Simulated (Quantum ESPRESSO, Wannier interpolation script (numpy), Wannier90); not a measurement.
# FeCo: Hall response along the path from bcc to fcc, part 2 of 2

Aim: follow the Hall response of FeCo as the cell is stretched from bcc to fcc at fixed volume.

Quantum ESPRESSO and Wannier90; PBE, plane waves, spinors with spin–orbit coupling; Wannier interpolation.

So far. Step 6 (Interpolation on dense meshes): On the meshes from coarse to fine the spin Hall component z:xy at 300 K reads 0, -4 and -2 (hbar/e) S/cm. The value is small, and the last step changes it by about 1. Step 7 (Self-consistent run, Quantum ESPRESSO): The run ends ferromagnetic, in the typed pattern.

## 9. Sums over the zone

Level of this step: Wannier interpolation of PBE plane-wave DFT on spinors with spin-orbit coupling, PseudoDojo norm-conserving fully relativistic potentials; rigid bands, intrinsic parts; majority spin along the axis (Wannier interpolation script (numpy)).

The same sums are made on Wannier90's model.

berry.in reads:

```
seed = w
model = wannier90
reduce_mesh = true
fermi_energy = 18.77598
temperature = 300
threads = 8
electrons = 17
moments = 0.000 0.000 2.864  -0.000 0.000 1.808
meshes = 35 35 35  75 75 75  110 110 110
outer_window = 9.41 70.18
frozen_window = 9.41 21.78
l_leaves_out = 2 5  # p shells of the metals
broadening = 0.05
plane = -0.0 -0.5 -0.5  0 1 0  0 0 1
plane_points = 61
node_window = 0.2
node_mesh = 14
```

On the command line:

```bash
python berry.py berry.in
```

The log of the run:

```text
Wannier interpolation of Berry-phase quantities

 bands 74, functions 36, k-points 125 (5 5 5), neighbours 6
 states in the outer window: 66 to 73; frozen: 20 to 24
 subspace: Omega_I = 19.4270 A^2 [...]; least singular value of the projections 2.48e-01; [...]; share on the trial orbitals 0.9807
 total spread 35.6163 A^2
   n      centre (A)                     spread (A^2)
   1    0.0000    0.0000    0.0000     1.6422
   2    0.0000    0.0000    0.0000     1.6636
   3    0.0000    0.0000    0.0000     1.6031
   4    0.0000    0.0000    0.0000     1.6456
   5    0.0000    0.0000    0.0000     1.5465
   6    0.0000    0.0000    0.0000     1.5764
[...]
sums are averaged over 16 operations of the point group (8 with time reversal)
 Fermi level of the model for 17 electrons at 300 K: 18.7904 eV (+14 meV from the typed one)
 model ready after 11 s

 anomalous Hall conductivity at the Fermi level (S/cm)
   mesh            T = 0: yz          zx          xy    |  T: yz          zx          xy       seconds   points summed
   35   35   35          0.0         0.0      -452.9  |         0.0         0.0      -362.6      16.9     42875
   75   75   75          0.0         0.0      -422.7  |         0.0         0.0      -360.4      13.0     36000
  110  110  110          0.0         0.0      -400.5  |         0.0         0.0      -371.8      41.0    117000
 mesh 35 35 35: spin Hall z:xy x:yz y:zx     -25.0     654.0     475.2; orbital    1670.3    1662.8    1683.3; Nernst   0.000   0.000   0.706
 mesh 75 75 75: spin Hall z:xy x:yz y:zx     -28.0     624.7     424.8; orbital    1625.8    1665.6    1679.5; Nernst   0.000   0.000   0.660
 mesh 110 110 110: spin Hall z:xy x:yz y:zx     -25.5     632.1     445.7; orbital    1652.5    1677.6    1684.8; Nernst   0.000   0.000   0.801
 largest part removed by the averaging on the shifted mesh 35 35 35 (noise of model and mesh): ahc 1, shc 22, ohc 64

 at the Fermi level, T = 300 K: states below 17.000, density of states 1.302 /eV a cell
 anomalous Nernst conductivity yz zx xy (A/(m K)):     0.000     0.000     0.801
 plasma energies xx yy zz (eV):    6.350    6.350    6.172
 spin moment of the model (muB):    0.000    0.000    4.566
 orbital moment about the atoms (muB):   0.0000   0.0000   0.1454
 spin Hall conductivity ((hbar/e) S/cm); rows current, columns field
   x         0.0        0.0        0.0
             0.0        0.0      632.1
             0.0     -445.7        0.0
   y         0.0        0.0     -632.1
             0.0        0.0        0.0
           445.7        0.0        0.0
   z         0.0      -25.5        0.0
            25.5        0.0        0.0
             0.0        0.0        0.0
 orbital (atom-centred) Hall conductivity ((hbar/e) S/cm); rows current, columns field
   x         0.0        0.0        0.0
             0.0        0.0     1677.6
             0.0    -1684.8        0.0
   y         0.0        0.0    -1677.6
             0.0        0.0        0.0
          1684.8        0.0        0.0
   z         0.0     1652.5        0.0
         -1652.5        0.0        0.0
             0.0        0.0        0.0
[...]
curvature map on 61 x 61 points: largest |Omega| x y z (A^2)        0.0      133.1      258.1

 touching points of neighbouring bands within 0.2 eV: 33 found (10 s; the search isn't exhaustive)
    k (fractional)              lower band  E-EF (eV)  Chern number
  -0.0628   0.2980   0.0000       18       0.071 line or unresolved
   0.2980  -0.0628   0.0000       18       0.071 line or unresolved
  -0.5000   0.0000  -0.2664       19       0.148 line or unresolved
   0.0000  -0.5000  -0.2664       19       0.148 line or unresolved
   0.1057  -0.5000   0.2294       19       0.122 line or unresolved
  -0.5000   0.1057   0.2294       19       0.122 line or unresolved
  -0.1308   0.3770   0.0000       19       0.192 line or unresolved
   0.3770  -0.1308   0.0000       19       0.192 line or unresolved
   0.5000  -0.1057  -0.2294       19       0.122 line or unresolved
  -0.1057   0.5000  -0.2294       19       0.122 line or unresolved
   0.0000   0.0000  -0.3921       20       0.116 line or unresolved
  -0.0052  -0.5000   0.2663       19       0.147 line or unresolved
  -0.5000  -0.0052   0.2663       19       0.147 line or unresolved
   0.0000   0.0000   0.3921       20       0.116 line or unresolved
   0.0609  -0.2878   0.0000       18       0.118 line or unresolved
  -0.2878   0.0609   0.0000       18       0.118 line or unresolved
  -0.4776  -0.4769   0.0000       16      -0.077 line or unresolved
  -0.4069   0.0968   0.0000       19       0.080 line or unresolved
   0.0968  -0.4069   0.0000       19       0.080 line or unresolved
   0.0669   0.3080   0.0000       18       0.028 line or unresolved
   0.3080   0.0669   0.0000       18       0.028 line or unresolved
   0.0817   0.4563   0.0000       19      -0.014 line or unresolved
   0.4563   0.0817   0.0000       19      -0.014 line or unresolved
  -0.0686   0.4546   0.0000       19      -0.040 line or unresolved
   0.4546  -0.0686   0.0000       19      -0.040 line or unresolved
  -0.4681  -0.0581   0.0000       20      -0.073 line or unresolved
  -0.0581  -0.4681   0.0000       20      -0.073 line or unresolved
   0.0703  -0.3129   0.0000       18       0.011 line or unresolved
  -0.3129   0.0703   0.0000       18       0.011 line or unresolved
  -0.4129  -0.0915   0.0000       19       0.060 line or unresolved
  -0.0915  -0.4129   0.0000       19       0.060 line or unresolved
   0.0584  -0.4661   0.0000       20      -0.070 line or unresolved
  -0.4661   0.0584   0.0000       20      -0.070 line or unresolved

 done after 99 s
```

Run time: 100 s. Hardware: 8 threads of Arm Neoverse V2, shared host; peak memory 0.6 GiB; 11 min of CPU time.

The model follows the run's bands within 1.5 eV of the Fermi energy to 12 meV r.m.s. and 82 meV at worst, inside the 50 and 400 meV that were set as limits.

On the meshes from coarse to fine the Hall conductivity along the spin axis at 300 K reads -363, -360 and -372 S/cm. The last step changes it by about 3 %.

On the meshes from coarse to fine the spin Hall component z:xy at 300 K reads -25, -28 and -26 (hbar/e) S/cm. The value is small, and the last step changes it by about 2.

## 10. The other members

The remaining members follow the same steps, on meshes that follow the cell. Their meshes and the values on the three meshes of the zone sum are listed; a run whose values don't stand shows the reason.

| run | SCF mesh | Wannier mesh | finest sum | net moment (μB) | Hall value where the run is magnetic, else spin Hall, on the three meshes |
| --- | --- | --- | --- | --- | --- |
| c/a = 1.118 | 8×8×7 | 5×5×5 | 110×110×110 | 4.48 | 2, -155, -40 |
| c/a = 1.178 | 8×8×7 | 5×5×4 | 120×120×96 | 4.35 | -57, -92, -197 |
| c/a = 1.237 | 8×8×7 | 5×5×4 | 120×120×96 | 4.29 | -361, -353, -347 |
| c/a = 1.296 | 8×8×6 | 5×5×4 | 120×120×96 | 4.32 | -309, -227, -269 |
| c/a = 1.355 | 8×8×6 | 5×5×4 | 120×120×96 | 4.31 | -871, -975, -938 |
| c/a = 1.414 | 8×8×6 | 5×5×4 | 120×120×96 | 4.32 | -763, -754, -827 |

## 11. Trends

| run | Hall conductivity along the spin axis (S/cm) | spin Hall conductivity ((hbar/e) S/cm) | miss along the path near the Fermi energy, r.m.s. (eV) |
| --- | --- | --- | --- |
| c/a = 1.000 | -270 | -2 | 0.0079 |
| c/a = 1.059 | -372 | -26 | 0.0125 |
| c/a = 1.118 | -40 | 24 | 0.0122 |
| c/a = 1.178 | -197 | 108 | 0.0134 |
| c/a = 1.237 | -347 | 91 | 0.0127 |
| c/a = 1.296 | -269 | 76 | 0.0179 |
| c/a = 1.355 | -938 | -89 | 0.0154 |
| c/a = 1.414 | -827 | -162 | 0.0143 |

The runs together. Anomalous Hall conductivity against shift of the Fermi energy, zero at the neutral filling:

| shift of the Fermi energy (eV) | c/a = 1.000 (S/cm) | c/a = 1.059 (S/cm) | c/a = 1.118 (S/cm) | c/a = 1.178 (S/cm) | c/a = 1.237 (S/cm) | c/a = 1.296 (S/cm) |
| --- | --- | --- | --- | --- | --- | --- |
| -1.50 | 703 | 457 | 140 | -1011 | -958 | -753 |
| -1.40 | -53.1 | -520 | -224 | -1072 | -814 | -939 |
| -1.25 | -407 | -717 | -1331 | -680 | -1641 | -1371 |
| -1.15 | -462 | -612 | -1014 | -1437 | -1306 | -2057 |
| -1.00 | -219 | -615 | -908 | -1352 | -1744 | -1075 |
| -0.90 | -262 | -563 | -974 | -1135 | -1763 | -1229 |
| -0.80 | -88.6 | -304 | -709 | -1264 | -1389 | -1607 |
| -0.65 | -138 | -175 | -191 | -991 | -1478 | -1329 |
| -0.55 | -133 | -91.2 | -13.1 | -439 | -1077 | -1280 |
| -0.40 | -115 | -55 | -148 | -223 | -779 | -1018 |
| -0.30 | -154 | -97.7 | -146 | -384 | -799 | -1138 |
| -0.20 | -214 | -119 | -121 | -257 | -822 | -1177 |
| -0.05 | -237 | -297 | -61.7 | -221 | -608 | -498 |
| 0.00 | -270 | -372 | -39.9 | -197 | -346 | -269 |
| 0.05 | -288 | -396 | -48.1 | -174 | -39.3 | -132 |
| 0.20 | -69.6 | -122 | -207 | 141 | 154 | -332 |
| 0.30 | -195 | -189 | 47.6 | 274 | -478 | -341 |
| 0.40 | -694 | -70.7 | 146 | -236 | -338 | -303 |
| 0.55 | -532 | -413 | -217 | -178 | -340 | -250 |
| 0.65 | -302 | -602 | -272 | -187 | -301 | -224 |
| 0.80 | -53.6 | 434 | 336 | 208 | -112 | -298 |
| 0.90 | 464 | 819 | 535 | 466 | 148 | -185 |
| 1.00 | 210 | 1058 | 727 | 610 | 292 | -133 |
| 1.15 | -87.1 | 300 | 1261 | 248 | 184 | 3.1 |
| 1.25 | 118 | 28.1 | 792 | 512 | 97.3 | 191 |
| 1.40 | 141 | 249 | 184 | 854 | 640 | 218 |
| 1.50 | 71.9 | 292 | 447 | 482 | 787 | 526 |

## 12. Summary of results

| Item | Value |
| --- | --- |
| Hall conductivity along the spin axis, c/a = 1.000 | -270 S/cm |
| Hall conductivity along the spin axis, c/a = 1.059 | -372 S/cm |
| Hall conductivity along the spin axis, c/a = 1.118 | -40 S/cm, in doubt |
| Hall conductivity along the spin axis, c/a = 1.178 | -197 S/cm, in doubt |
| Hall conductivity along the spin axis, c/a = 1.237 | -347 S/cm |
| Hall conductivity along the spin axis, c/a = 1.296 | -269 S/cm, in doubt |
| Hall conductivity along the spin axis, c/a = 1.355 | -938 S/cm |
| Hall conductivity along the spin axis, c/a = 1.414 | -827 S/cm |

**Reading.** Along the series the Hall conductivity along the spin axis reads -270, -372, -40?, -197?, -347, -269?, -938 and -827 S/cm (? marks a value in doubt); its largest size is found for c/a = 1.355. The cells are built from the volumes of the elements and weren't relaxed. In doubt for c/a = 1.000: the spin Hall value (on the coarsest mesh the averaging over the point group removed a part that isn't small against it). In doubt for c/a = 1.059: the spin Hall value (on the coarsest mesh the averaging over the point group removed a part that isn't small against it). In doubt for c/a = 1.118: the Hall value (not converged in the mesh) and the spin Hall value (on the coarsest mesh the averaging over the point group removed a part that isn't small against it). In doubt for c/a = 1.178: the Hall value (not converged in the mesh) and the spin Hall value (not converged in the mesh). In doubt for c/a = 1.296: the Hall value (not converged in the mesh). The net moments of the self-consistent runs, an atom, are 2.27 μB (c/a = 1.000), 2.28 μB (c/a = 1.059), 2.24 μB (c/a = 1.118), 2.17 μB (c/a = 1.178), 2.15 μB (c/a = 1.237), 2.16 μB (c/a = 1.296), 2.15 μB (c/a = 1.355) and 2.16 μB (c/a = 1.414). Only the intrinsic part is computed; wherever there are carriers, scattering adds side-jump and skew parts of either sign. The typed magnetic state was kept; it was not shown to be the lowest, and a real sample may order otherwise. The atoms were not relaxed.

[Logs and program files are shortened in this print: banners, set-up blocks, solver, clock and traceback lines can be left out without a mark of their own.]

[Logs are printed without paths, hosts, clocks, repeated set-up lines and the standing remarks that a program may print on its own settings, such as how far it seeks lower states.]

[Hosts, paths, dates, database ids (printed as entryN), source tags and the programs' standing remarks are cut or masked in the printed files.]

[Where a cell is said to come from a database of computed structures, the database is the Materials Project.]

[Lattice constants of own cells that a recipe calls measured were typed without a cited source.]

[This study's Quantum ESPRESSO runs used version 7.5.]
